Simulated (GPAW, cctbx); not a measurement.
## How far are the atoms of Sc2Bi from free atoms?

Aim: compute the bonding part of the density of Sc2Bi, find which reflections carry it, and see how it biases an ordinary refinement.

The start was made by putting kin elements into a known structure type; the compound need not exist, or be stable, in this form. All numbers below are calculated.

## Step 1: Relax the structure

The density hangs on the geometry, so cell and atoms are relaxed first, with the symmetry held. The cutoff is set higher than for the density because stress converges slowly with plane waves.

Settings: GPAW 26.7.0, PBE, 570 eV, 4×4×4 k-points, Fermi–Dirac width 0.1 eV, BFGS to 0.03 eV/Å.

```text
cell
1.0
     0.000000000    4.046000000    4.046000000
     4.046000000    0.000000000    4.046000000
     4.046000000    4.046000000    0.000000000
Bi Sc
2 4
Direct
0.250000000 0.250000000 0.250000000
0.000000000 0.000000000 0.000000000
0.625000000 0.125000000 0.625000000
0.625000000 0.625000000 0.125000000
0.125000000 0.625000000 0.625000000
0.625000000 0.625000000 0.625000000
```

```console
$ OMP_NUM_THREADS=1 mpirun -n 4 gpaw python run.py > gpaw.log
```

```text
BFGS:    0      -28.171714        1.205681
BFGS:    1      -28.232104        1.123237
BFGS:    2      -28.587774        0.468618
BFGS:    3      -28.673173        0.059424
BFGS:    4      -28.674800        0.002369
cell  6.0055 6.0055 6.0055  60.00 60.00 60.00
volume 153.152 A^3, largest force 0.000 eV/A, largest stress 0.01 GPa
```

The cell moved far, while the k-mesh and basis were chosen for the start, so the final shape may be somewhat biased.

After 4 steps the volume has changed by +15.6 % and the energy by -0.503 eV; the largest stress left is 0.01 GPa. It took 2.3 min on 4 cores of Arm Neoverse V1 (shared host), peak memory 1.1 GiB.

Relaxed structure: Fd-3m (no. 227, origin choice 1), a = 8.4930 Å, b = 8.4930 Å, c = 8.4930 Å, α = 90.00°, β = 90.00°, γ = 90.00°.

| atom | mult. | x | y | z |
| --- | --- | --- | --- | --- |
| Bi1 | 8 | 1/4 | 1/4 | 3/4 |
| Sc1 | 16 | 3/8 | 5/8 | 7/8 |

## Step 2: The all-electron density

X-rays see the whole electron density, so the PAW density is rebuilt with its core regions. Subtracting spherical free atoms from the same code cancels the cores and leaves the deformation density Δρ, the part due to bonding.

Settings: PBE, 450 eV, 5×5×5 k-points, Fermi–Dirac width 0.1 eV; primitive cell of 6 atoms.

```console
$ OMP_NUM_THREADS=1 mpirun -n 4 gpaw python run.py > gpaw.log
```

```text
|iter:   1|       0s |  -29.542164 | +0.84 |       |
|iter:   2|       1s |  -29.313573 | -0.19 | -1.33 |
|iter:   3|       2s |  -28.532797 | -0.10 | -1.39 |
...
|iter:  36|      40s |  -28.522197c| -7.10 | -6.68c|
|iter:  37|      41s |  -28.522197c| -7.25 | -6.80c|
|iter:  38|      42s |  -28.522197c| -7.50c| -6.66c|
```

```text
grid (60, 60, 60)  electrons 250.000  moved by bonding 1.046 e
deformation density beyond 0.5 A of the nuclei: max 0.068, min -0.045 e/A^3
atom        x       y       z   Voronoi charge  moment
Bi1    0.7500  0.7500  0.7500      0.035       0.00
Bi2    0.5000  0.5000  0.5000      0.035       0.00
Sc3    0.1250  0.6250  0.1250     -0.017       0.00
Sc4    0.1250  0.1250  0.6250     -0.017       0.00
Sc5    0.6250  0.1250  0.1250     -0.017       0.00
Sc6    0.1250  0.1250  0.1250     -0.017       0.00
mean inner potential of superposed free atoms 19.405 V
total magnetic moment 0.000 muB
```

Deformation density in a plane through the shortest contact of the Sc atom at the origin, in 0.01 e/Å³ (clipped at ±99); x from -1.6 to 4.6 Å, y from 2.4 down to -2.4 Å:

```text
 -1  -1   0   0  -1  -3   2   .   .   2  -3  -1   0   0  -1  -1
  0   0   0   0  -1  -1   1   4   4   1  -1  -1   0   0   0   0
  0   0   0  -1  -1   0   2   3   3   2   0  -1  -1   0   0   0
  0  -1  -2  -2  -1   1   3   5   5   3   1  -1  -2  -2  -1   0
 -1  -1  -3  -3   0   2   4   5   5   4   2   0  -3  -3  -1  -1
  0   0  -1   1   .   3   3   4   4   3   3   .   1  -1   0   0
  2   2   4   .   .  -1   2   2   2   2  -1   .   .   4   2   2
  4   4   4   1   .   2  -1   0   0  -1   2   .   1   4   4   4
  5   5   3   2   0  -4  -2  -1  -1  -2  -4   0   2   3   5   5
  5   4   2   0  -2  -2  -1   0   0  -1  -2  -2   0   2   4   5
  3   3   1   0  -1  -1   0   0   0   0  -1  -1   0   1   3   3
  4   5  -1  -1  -1   0   0   0   0   0   0  -1  -1  -1   5   4
  .   .  -1  -3  -1   0   0  -1  -1   0   0  -1  -3  -1   .   .
```

Atoms in or within 0.15 Å of the plane: Sc (0.0, 0.0), Sc (3.0, 0.0) Å. Dots mark points within about 0.45 Å of a nucleus; large values next to them are atomic features.

Sc gains most (-0.02 e) and Bi loses most (+0.04 e), which isn't the order of electronegativity: valence and coordination count too, and Voronoi cells cut space at the midplane whatever the atoms' sizes. Along the shortest contact from the Sc atom at the map's origin, Sc–Sc at 3.00 Å, Δρ is +0.02 e/Å³ at the midpoint and highest, +0.05, 2.34 Å from Sc (points within 0.5 Å of a nucleus left out): little piles up between the atoms, as is usual in a metallic crystal, which this run finds. Point values carry grid noise of about 0.01 e/Å³. The run needed 38 iterations, 50 s.

## Step 3: Structure factors

The Fourier components of Δρ, added to those of the free atoms, give the static X-ray structure factors; the Mott–Bethe relation turns them into the Fourier components V of the potential that fast electrons feel.

```text
static structure factors of the conventional cell: F in electrons, V (Mott-Bethe) in volts
   h  k  l      d  |F| table  |F| free   |F| DFT   change   |V| free  |V| DFT  change %
   1  1  1  4.9034   296.593   295.989   294.655   -1.334     0.995    1.235     24.1
   0  2  2  3.0027   583.840   583.548   584.831    1.283     5.427    5.341     -1.6
   1  3  1  2.5607   521.527   521.106   519.883   -1.223     5.711    5.771      1.1
   2  2  2  2.4517   240.328   239.825   238.579   -1.246     4.325    4.381      1.3
   0  4  0  2.1233   312.714   312.934   312.651   -0.283     0.508    0.518      1.9
   1  3  3  1.9484   263.197   263.245   262.561   -0.684     1.087    1.107      1.8
   2  4  2  1.7336   506.217   506.149   505.990   -0.159     3.550    3.553      0.1
   3  3  3  1.6345   448.889   448.849   449.498    0.649     3.771    3.758     -0.3
   1  5  1  1.6345   448.889   448.849   449.174    0.325     3.771    3.765     -0.2
   0  4  4  1.5014   666.483   666.530   666.837    0.307     5.624    5.619     -0.1
   1  5  3  1.4356   243.424   243.268   243.453    0.185     0.898    0.895     -0.3
   2  4  4  1.4155     0.000     0.000     0.154    0.154     0.000    0.002        -
   0  6  2  1.3429   458.928   458.797   458.899    0.102     2.769    2.767     -0.0
   3  5  3  1.2952   403.360   403.401   403.426    0.025     2.938    2.938     -0.0
```

The largest X-ray change among the ordinary reflections is -1.33 e on 111, 0.5 % of |F|. For electrons V goes as (Z − F)/g², so a change of F counts against Z − F, which is small at low angle and wherever the atoms' terms cancel: |V| of 111 moves by +24.1 % (0.99 to 1.24 V) against -0.5 % in |F|. 244 vanishes for spherical atoms and reaches 0.15 e through aspherical density alone. The last three rows change by 0.15 e or less, against 1.33 e at the top: the effect is concentrated at low angle. The tabulated Hartree–Fock atoms differ from the free DFT atoms by up to 0.60 e, so the choice of reference atom matters too.

## Step 4: Which functional?

The same geometry is run with other functionals, to see whether the bonding signal is larger than the spread between approximations. Free atoms are LDA for LDA and PBE otherwise; meta-GGAs and hybrids keep PBE cores. Any other changed setting is in the row's label.

```
   run  ΔF 111 (e)  ΔF 022 (e)  ΔF 222 (e)  q(Sc) (e)  moved (e)     time
   PBE      -1.334      +1.283      -1.246     -0.017      1.046     50 s
   LDA      -1.272      +1.255      -1.111     -0.012      1.009     52 s
r2SCAN      -1.127      +1.589      -1.605     +0.013      1.218  6.1 min
```

At the base's settings ΔF(111) spans -1.334 to -1.127 e, a spread of 16 % of the PBE value; over the three listed reflections the spread is at most 40 %, so the sign holds and the size hangs on the functional. Times are from shared hosts.

## Step 5: Refining ordinary atoms against data with bonding

Routine crystallography fits spherical atoms. To see the bias, intensities are simulated from tabulated atoms plus the DFT change ΔF, so that bonding alone can misfit (4752 reflections of the full sphere, merged to the counts below, to 0.5 Å, 1.5 % proportional noise plus counting noise, assumed isotropic U as listed, Δρ smeared by the mean U) and refined with cctbx over different ranges.

| range | data | R1 | GooF | U Bi1 (true 0.0061) | U Sc1 (true 0.0103) | largest shift (Å) | Δρ max, min (e/Å³) |
| --- | --- | --- | --- | --- | --- | --- | --- |
| all data | 151 | 0.0018 | 0.95 | 0.0061 | 0.0103 | 0.0000 | 0.17, -0.15 |
| low resolution, d > 0.84 | 39 | 0.0016 | 0.85 | 0.0061 | 0.0104 | 0.0000 | 0.08, -0.12 |
| high order, d < 0.75 | 100 | 0.0020 | 1.00 | 0.0061 | 0.0103 | 0.0000 | 0.14, -0.12 |
| occupancies free, d > 0.7 | 65 | 0.0016 | 0.86 | 0.0061 | 0.0103 | 0.0000 | 0.13, -0.15 |

With all data GooF is 0.95, so at this noise the bonding hardly shows; the top residual peak, near noise level, lies 1.47 Å from Bi and 2.28 Å from Sc. No U is off by more than 3 s.u. at low resolution. Symmetry fixes every coordinate, so the shifts are zero by construction. With Bi1 held at 1 and the scale free, the other occupancies refine to Sc1 0.999(0.002), within three s.u. of full. Reflections that vanish for spherical atoms get no phase and drop out of the difference map, which therefore understates the bond peaks.

## Step 6: Answer

Bonding moves 1.05 e in the primitive cell of Sc2Bi and changes the ordinary structure factors of the conventional cell in the table above by at most 1.33 e (111, 0.5 %), and among reflections above 2 % of the strongest by up to 0.5 % (222); it gives 244, zero for spherical atoms, 0.15 e. The shortest bond, Sc–Sc, has Δρ = +0.02 e/Å³ at its midpoint, with no localised bond charge. At the base's settings ΔF(111) spans -1.334 to -1.127 e, a spread of 16 % of the PBE value; over the three listed reflections the spread is at most 40 %, so the sign holds and the size hangs on the functional. With all data GooF is 0.95, so at this noise the bonding hardly shows. Limits: static density, frozen cores, no spin–orbit coupling.

[Outputs are excerpts: Python notices, other lines and further rows are left out; steps that failed or that the build refused (PBEsol, TPSS) are not shown.]

[Logs are printed without paths, hosts, clocks, repeated set-up lines and the standing remarks that a program may print on its own settings, such as how far it seeks lower states.]
